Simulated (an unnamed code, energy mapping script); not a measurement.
## TiBr2 monolayer: exchange couplings from total energies

Wanted: the magnetic order of TiBr2 monolayer, its couplings and an estimate of its ordering temperature, by LDA+U (3.6 eV).

Calculated with the unnamed code; LDA with U = 3.6 eV on Ti d, ortho-atomic projectors, standard search for lower states, broyden mixing with step 0.4; plane waves, U on orthogonalised atomic orbitals unless named otherwise, collinear spin, no spin–orbit coupling.

In doubt: warnings of the run leave room for a lower electronic state (step 3), so energies may not be the lowest and differences between runs may mislead.

## 1. Starting point

The cell holds 3 atoms: 1 Ti and 2 Br. Cell: a = 3.629 Å, b = 3.629 Å, c = 18.246 Å, α = 90.0°, β = 90.0°, γ = 120.0°. It derives from TiBr2. one layer cut from the bulk crystal, unrelaxed, 15 A of vacuum. Vacuum lies along c.

The U corrects the self-interaction that lets semilocal functionals spread d and f electrons too far. Its value here is typed, not computed. Settings are also changed on purpose: standard search for lower states, broyden mixing with step 0.4.

## 2. Probe run

One run in the crystal's own cell, under PBE with U = 2.7 eV on Ti d, ortho-atomic projectors, shows which elements keep a moment. Transition or f elements with 0.3 μB or more enter the spin model; moments induced on other atoms do not.

Input file input.yaml:

```yaml
crystal:
  lattice:
    - [3.62899989, 0.0, 0.0]
    - [-1.814499945, 3.142806095, 0.0]
    - [0.0, 0.0, 18.246]
  atoms:
    - { symbol: Ti, position: [0.0, 0.0, 0.5], spin: 1.0 }
    - { symbol: Br, position: [0.666666667, 0.333333333, 0.588951] }
    - { symbol: Br, position: [0.333333333, 0.666666667, 0.411049] }
magnetization:
  spin_polarized: true
kpoints:
  mp_grid: { grid: [8, 8, 1] }
hamiltonian:
  xc: pbe
  hubbard:
    sites: [{ species: Ti, l: d, u_eff: 2.7 }]
    projectors: ortho-atomic
scf:
  occupations: { method: fermi_dirac, width: 0.05 }
output:
  eigenvalues: true
```

Command:

```sh
$ dft run input.yaml --threads 4 --pin off --max-ram 8192MiB --backend cpu --events-out ev --progress --plain --runs-dir out
```

Numbers of over 12 decimals in the logs are rounded to 6 here.

The log of the run:

```text
Engine: dft, aarch64-unknown-linux-gnu
Pseudopotentials: kind: paw
Pseudopotential: Ti, paw, valence charge 12, recommended cutoff 420 eV (normal), Ti.paw
Pseudopotential: Br, paw, valence charge 7, recommended cutoff 420 eV (normal), Br.paw
Functional definition: PBE
  parameter kappa = 0.804
  parameter beta = 0.066725
  exchange = pbe_x(kappa = kappa, mu = beta*pi^2/3)
  correlation = pbe_c(beta = beta)
Crystal: 3 atoms, lattice volume = 208.100 Å³
Basis set: ecut = 420 eV, 4021 PW (Γ)
Bands: 18, of which v1, the nominal top of the filled ones, is band 13 counted from 1 (12 counted from 0)
Symmetry: 12 space group operations
Space group: P-3m1 (ITA 164), of the structure as read, at distance tolerance 5.9e-5 Å
Magnetic group: BNS 164.85 (UNI 1315), of the structure as read, at distance tolerance 5.9e-5 Å
k-points: 10 of 64
Non-local potential: Ti, projectors of the file, l = 0: 3, l = 1: 2, l = 2: 3, l = 3: 1
Non-local potential: Br, projectors of the file, l = 0: 2, l = 1: 2, l = 2: 2
PAW form: soft (Blöchl's): semilocal exchange-correlation on the pseudo side does not see the compensation charge
PAW one-centre angular grid: Ti, 590 points (default); XC on 64 Gauss nodes
PAW one-centre angular grid: Br, 110 points (default); XC on 64 Gauss nodes
Initial density: superposition of atomic densities (neutral atoms: chi_scale 0, normalization atom)
Starting moments: Σ|m| = 1 μB on 1 of 3 sites
Initial wavefunctions: pseudopotential atomic-orbital guess
Functional: x = pbe(κ = 0.804, μ = 0.219515), c = pbe(β = 0.066725)
iter 1 solved again at ethr=2.30e-3 eV; its pass at ethr=3.10e-3 eV (dr2=5.97e-1 eV) is discarded
SCF iter   1: F=—  HF=-8066.521686 eV  |F-HF|=—  |Δ(HF+E_count)|=         —  Δρ=1.23e-2 (↑1.23e-2 ↓8.21e-3)  dr2=6.16e-1  dr2_m=1.19e-1  M=1.594 μB ∫|m|=1.629 μB  β_m=1.00  ethr=2.30e-3  ⟨swp⟩=1.0  Hψ=3099  notcnv=0
preconditioner: auto → none  [metal: Δε(μ)=0.054 eV  Ē_g=9.075 eV  σ=0.050 eV  W_gap=0.26  n_scr=10 (ndim 8)  ℏωp=10.9 eV  f_vac=0.618  D(μ)=2.81/eV (n_scr^D=8)  sad-step TF]
SCF iter   2: F=—  HF=-8066.959536 eV  |F-HF|=—  |Δ(HF+E_count)|=   4.38e-1  Δρ=9.90e-3 (↑9.90e-3 ↓6.13e-3)  dr2=4.84e-1  dr2_m=7.03e-2  M=2.000 μB ∫|m|=2.058 μB  β_m=1.00  ethr=2.30e-3  ⟨swp⟩=2.0  Hψ=458  notcnv=0
SCF iter   3: F=—  HF=-8067.162488 eV  |F-HF|=—  |Δ(HF+E_count)|=   2.03e-1  Δρ=6.16e-3 (↑6.16e-3 ↓3.07e-3)  dr2=3.06e-1  dr2_m=6.91e-3  M=2.000 μB ∫|m|=2.073 μB  β_m=0.30  ethr=1.86e-3  ⟨swp⟩=3.6  Hψ=901  notcnv=0  defer=5
SCF iter   4: F=—  HF=-8067.226099 eV  |F-HF|=—  |Δ(HF+E_count)|=   6.36e-2  Δρ=2.14e-3 (↑2.14e-3 ↓1.63e-3)  dr2=3.33e-2  dr2_m=1.19e-3  M=2.000 μB ∫|m|=2.088 μB  β_m=1.00  ethr=1.18e-3  ⟨swp⟩=2.0  Hψ=490  notcnv=0  defer=9
[...]
iter 22 did not close the SCF: its close was put off for a magnetic moment that had not settled (scf_convergence_deferred on its scf_iter line)
SCF iter  22: F=-8067.768450 eV  HF=-8067.768450 eV  |F-HF|=2.92e-8  |Δ(HF+E_count)|=   8.03e-7  Δρ=3.67e-6 (↑3.67e-6 ↓2.58e-6)  dr2=1.32e-8  dr2_m=1.69e-8  M=2.000 μB ∫|m|=2.064 μB  β_m=0.74  ethr=3.85e-10  ⟨swp⟩=6.5  Hψ=1656  notcnv=0
SCF iter  23: F=-8067.768450 eV  HF=-8067.768450 eV  |F-HF|=2.24e-9  |Δ(HF+E_count)|=   4.49e-8  Δρ=7.76e-7 (↑7.76e-7 ↓7.32e-7)  dr2=4.38e-10  dr2_m=9.79e-10  M=2.000 μB ∫|m|=2.064 μB  ethr=5.07e-11  ⟨swp⟩=1.0  Hψ=1128  notcnv=0
SCF 1 converged in 23 iterations: F = -8067.768450 eV  dr2 = 4.38e-10
[...]
Symmetry: 4 space group operations
k-points: 21 of 64
[...]
Starting moments: Σ|m| = 1 μB on 1 of 3 sites; this step starts from the density that it was given
[...]
SCF 2 converged in 4 iterations: F = -8067.768449 eV  dr2 = 2.47e-8
an SCF along what the orbitals of the run's state read of its open shells (or to have them read: on a GPU, or by another smearing), with 8 of the crystal's symmetry operations given up (21 k-points in place of 10), reached no lower state that the run goes on to. This is no proof of a minimum
SCF converged after 23 iterations
Magnetization: 2.0000 μB (14.0000 up, 12.0000 down)
Absolute magnetization: 2.0620 μB (∫|ρ↑−ρ↓|, with the PAW one-centre terms)
Spin contamination: 0.0065 ħ² per cell (⟨S²⟩ above its minimum at these occupations)
Per-site moments (μB) at R_I (Å): [(1.579911, 1.093242), (-0.000197946, 1.093242), (-0.000197946, 1.093242)]
Free energy (F): -8067.768450 eV
Harris-Foulkes:  -8067.768450 eV  (|F-HF|=2.24e-9)
Internal energy: -8067.768450 eV  (E = F + TS)
E sigma→0 (E₀):  -8067.768450 eV
Entropy (-TS):   -0.000000 eV (-0.000 meV/atom)
Fermi energy:    0.326687 eV
--- Per-component energies (eV) ---
  E_band       = -434.564636
  E_kinetic    = 542.611368
  E_local      = -10689.370371  (includes V_loc(G=0)·N_el)
  E_nonlocal   = 154.498222
  E_hartree    = 5043.428052
  E_xc         = -627.231158
  E_vxc        = -330.000699  (∫ρ·V_xc dr)
  E_hubbard    = 1.045460  (on-site DFT+U / exact-exchange correction)
  E_vhub       = -1.663034  (the Hubbard potential's part of the band-sum identity)
  E_paw        = -5543.556047  (= ΣΔE_a)
  E_vpaw       = -197.495623  (= ΣTr[D̂ρ^β])
  E_aug_tail   = 0.000139  (compensation charges beyond the density's cutoff)
  E_ewald      = 3050.805886
  E_smearing   = -0.000000  (= −TS)
  E_closure    = -0.000000  (closes the sum)
  Σ components = -8067.768450   (vs F -8067.768450, Δ=0.00e0)
--- Band table (eV; the first three rows and the last of 20) ---
  k-point 0 ↑: bands = [... 9 lower, -3.6700, -2.6791, -2.6791, -1.5645, -1.5645, 1.0405, 2.5175, 2.5175, ... 1 higher]
  k-point 1 ↑: bands = [... 9 lower, -3.6435, -3.4761, -3.0064, -1.4824, -1.2859, 1.1427, 2.2630, 2.5182, ... 1 higher]
  k-point 2 ↑: bands = [... 9 lower, -3.7628, -3.7565, -3.4677, -1.5738, -0.8752, 1.3897, 2.3184, 2.5630, ... 1 higher]
  k-point 9 ↓: bands = [... 9 lower, -4.5687, -4.2455, -4.1919, 2.5081, 3.2998, 3.3433, 3.6626, 3.6664, ... 1 higher]
Occupation matrices written to <dir>
```

Run time: 9.1 s. Hardware: 4 threads of Arm Neoverse V1, shared host; peak memory 0.7 GiB; 34 s of CPU time.

Spin moment in the sphere by atom:

```tsv
atom	spin moment in the sphere (μB)
Ti1	1.58
Br2	0.00
Br3	0.00
```

The run ends ferromagnetic; Ti carries the moments.

## 3. Run 1 (parallel; cell A, 6 atoms)

Each cell gets its own parallel run on the same mesh, so that most of the mesh error cancels in the differences.

Input file input.yaml:

```yaml
crystal:
  lattice:
    - [3.62899989, 0.0, 0.0]
    - [-3.62899989, 6.28561219, 0.0]
    - [0.0, 0.0, 18.246]
  atoms:
    - { symbol: Ti, position: [0.0, 0.0, 0.5], spin: 1.0 }
    - { symbol: Ti, position: [0.0, 0.5, 0.5], spin: 1.0 }
    - { symbol: Br, position: [0.666666667, 0.166666666, 0.588951] }
    - { symbol: Br, position: [0.666666667, 0.666666667, 0.588951] }
    - { symbol: Br, position: [0.333333333, 0.333333334, 0.411049] }
    - { symbol: Br, position: [0.333333333, 0.833333333, 0.411049] }
magnetization:
  spin_polarized: true
kpoints:
  mp_grid: { grid: [8, 4, 1] }
hamiltonian:
  xc: lda
  hubbard:
    sites: [{ species: Ti, l: d, u_eff: 3.6 }]
    projectors: ortho-atomic
scf:
  occupations: { method: fermi_dirac, width: 0.05 }
  lower_state_search: standard
  mixing: { algorithm: broyden, beta: 0.4 }
output:
  eigenvalues: true
```

The log of the run:

```text
[...]
Crystal: 6 atoms, lattice volume = 416.200 Å³
Basis set: ecut = 420 eV, 8077 PW (Γ)
Bands: 33, of which v1, the nominal top of the filled ones, is band 26 counted from 1 (25 counted from 0)
Symmetry: 8 space group operations
[...]
k-points: 13 of 32
[...]
Starting moments: Σ|m| = 2 μB on 2 of 6 sites
[...]
SCF iter  26: F=-15678.107633 eV  HF=-15678.107633 eV  |F-HF|=1.31e-10  |Δ(HF+E_count)|=  3.18e-10  Δρ=1.54e-7 (↑1.54e-7 ↓2.85e-8)  dr2=3.30e-11  dr2_m=2.67e-11  M=4.000 μB ∫|m|=4.121 μB  ethr=1.31e-12  ⟨swp⟩=1.0  Hψ=2340  notcnv=0
SCF 1 converged in 26 iterations: F = -15678.107633 eV  dr2 = 3.30e-11
[...]
Symmetry: 4 space group operations
[...]
SCF iter   1: F=—  HF=-15678.107633 eV  |F-HF|=—  |Δ(HF+E_count)|=         —  Δρ=1.54e-7 (↑1.54e-7 ↓2.83e-8)  dr2=3.24e-11  dr2_m=2.66e-11  M=4.000 μB ∫|m|=4.121 μB  ethr=1.00e-12  ⟨swp⟩=1.0  Hψ=5254  notcnv=0
[...]
spin=Collinear: Resta preconditioning applied to the charge; magnetization (m = ρ↑ − ρ↓) channel mixes plain (no charge-response kernel on spin).
SCF iter   2: F=—  HF=-15678.107632 eV  |F-HF|=—  |Δ(HF+E_count)|=   1.18e-6  Δρ=1.04e-5 (↑1.04e-5 ↓5.18e-6)  dr2=8.73e-7  dr2_m=5.79e-8  M=4.000 μB ∫|m|=4.121 μB  ethr=1.92e-6  ⟨swp⟩=1.0  Hψ=3338  notcnv=0
[...]
SCF iter   4: F=-15678.107633 eV  HF=-15678.107633 eV  |F-HF|=5.49e-10  |Δ(HF+E_count)|=   6.07e-8  Δρ=2.71e-7 (↑2.44e-7 ↓2.71e-7)  dr2=7.64e-10  dr2_m=1.86e-11  M=4.000 μB ∫|m|=4.121 μB  ethr=1.76e-10  ⟨swp⟩=1.0  Hψ=1841  notcnv=0
[...]
Bands: 34, of which v1, the nominal top of the filled ones, is band 26 counted from 1 (25 counted from 0)
Starting moments: Σ|m| = 3.44 μB on 2 of 6 sites
[...]
SCF iter  31: F=-15678.206515 eV  HF=-15678.206515 eV  |F-HF|=7.09e-11  |Δ(HF+E_count)|=   4.82e-9  Δρ=1.35e-7 (↑1.35e-7 ↓1.35e-7)  dr2=2.60e-10  dr2_m=2.42e-11  M=0.000 μB ∫|m|=3.975 μB  ethr=5.12e-12  ⟨swp⟩=1.1  Hψ=1237  notcnv=0
SCF 2 converged in 31 iterations: F = -15678.206515 eV  dr2 = 2.60e-10
WARN: the input gives starting moments of one sign, and an SCF from antiferromagnetic starting moments (-1.72, 1.72, 0.00, 0.00, 0.00, 0.00 Bohr magnetons, atom by atom) closed 98.88 meV lower in free energy than the state that the run had reached (-15678.107633 eV): every number and product of the report is of that SCF, unless a later one, a look outside its group or a two-sided probe led on from there, or a search from the state of the run's own order led to another. It is not held to 4 operations of the crystal's symmetry, which are not found to keep those moments or, where shells were raised to Hund's moment, may not keep their filling. [rest of the remark cut]
Symmetry: 2 space group operations
k-points: 18 of 32
[...]
the translation (0, 0.5, 0) carries every atom to within crystal.symmetry.tolerance of an atom of its element with the starting moment reversed, but both spin channels are solved: the run starts from a saved state that isn't shown to keep it, or this solve from the single point that its walk made first
[...]
SCF iter   3: F=-15678.206515 eV  HF=-15678.206515 eV  |F-HF|=1.26e-9  |Δ(HF+E_count)|=   5.51e-7  Δρ=3.84e-7 (↑3.84e-7 ↓3.84e-7)  dr2=2.26e-9  dr2_m=9.28e-11  M=0.000 μB ∫|m|=3.975 μB  ethr=1.92e-10  ⟨swp⟩=1.0  Hψ=2634  notcnv=0
this state was not tested for a lower state beside it, because the mixer in use, unlike msr1, does not test its closes by its own steps (another_mixer; see scf.mixing.algorithm and scf.lower_state_search)
SCF converged after 31 iterations
an eigenvalue changed by more than its tolerance at an iteration that met the thresholds in force, so the SCF went on 5 times, its first undamped step at iteration 27: the last check found none over its tolerance
Magnetization: 0.0000 μB (26.0000 up, 26.0000 down)
Absolute magnetization: 3.9654 μB (∫|ρ↑−ρ↓|, with the PAW one-centre terms)
[...]
Per-site moments (μB) at R_I (Å): [(-1.546960, 1.093242), (1.546960, 1.093242), (0.00369433, 1.093242), (-0.00369433, 1.093242), (-0.00369433, 1.093242), (0.00369433, 1.093242)]
Free energy (F): -15678.206515 eV
[...]
Internal energy: -15678.206515 eV  (E = F + TS)
E sigma→0 (E₀):  -15678.206515 eV
Fermi energy:    -0.224997 eV
[...]
--- Band table (eV; the first three rows and the last of 26) ---
  k-point 0 ↑: bands = [... 22 lower, -2.9068, -2.8904, -2.0122, -1.6152, 0.8985, 1.5857, 2.1413, 2.3391, ... 4 higher]
  k-point 1 ↑: bands = [... 22 lower, -3.6722, -3.1505, -1.9317, -1.5054, 0.9952, 1.5657, 2.1092, 2.1405, ... 4 higher]
  k-point 2 ↑: bands = [... 22 lower, -3.7445, -3.4483, -1.9108, -1.4208, 1.0904, 1.5405, 2.0040, 2.1434, ... 4 higher]
  k-point 12 ↓: bands = [... 22 lower, -4.3340, -4.2762, -1.4915, -1.4826, 1.7008, 2.0716, 2.2717, 2.5176, ... 4 higher]
Occupation matrices written to <dir>
```

Run time: 81 s. Hardware: 4 threads; peak memory 1.5 GiB; 5.2 min of CPU time.

Spin moment in the sphere by atom:

```tsv
atom	spin moment in the sphere (μB)
Ti1	-1.55
Ti2	1.55
Br3	0.00
Br4	0.00
Br5	0.00
Br6	0.00
```

The run ends antiferromagnetic, not as typed: a moment turned or collapsed in the SCF or in the program's search for a lower state.

[end of part 1 of 2]

[Logs and program files are shortened in this print: banners, set-up blocks, solver, clock and traceback lines can be left out without a mark of their own.]

[Logs are printed without paths, hosts, clocks, repeated set-up lines and the standing remarks that a program may print on its own settings, such as how far it seeks lower states.]

[Hosts, paths, dates, database ids (printed as entryN), source tags and the programs' standing remarks are cut or masked in the printed files.]

[Where a cell is said to come from a database of computed structures, the database is the Materials Project.]
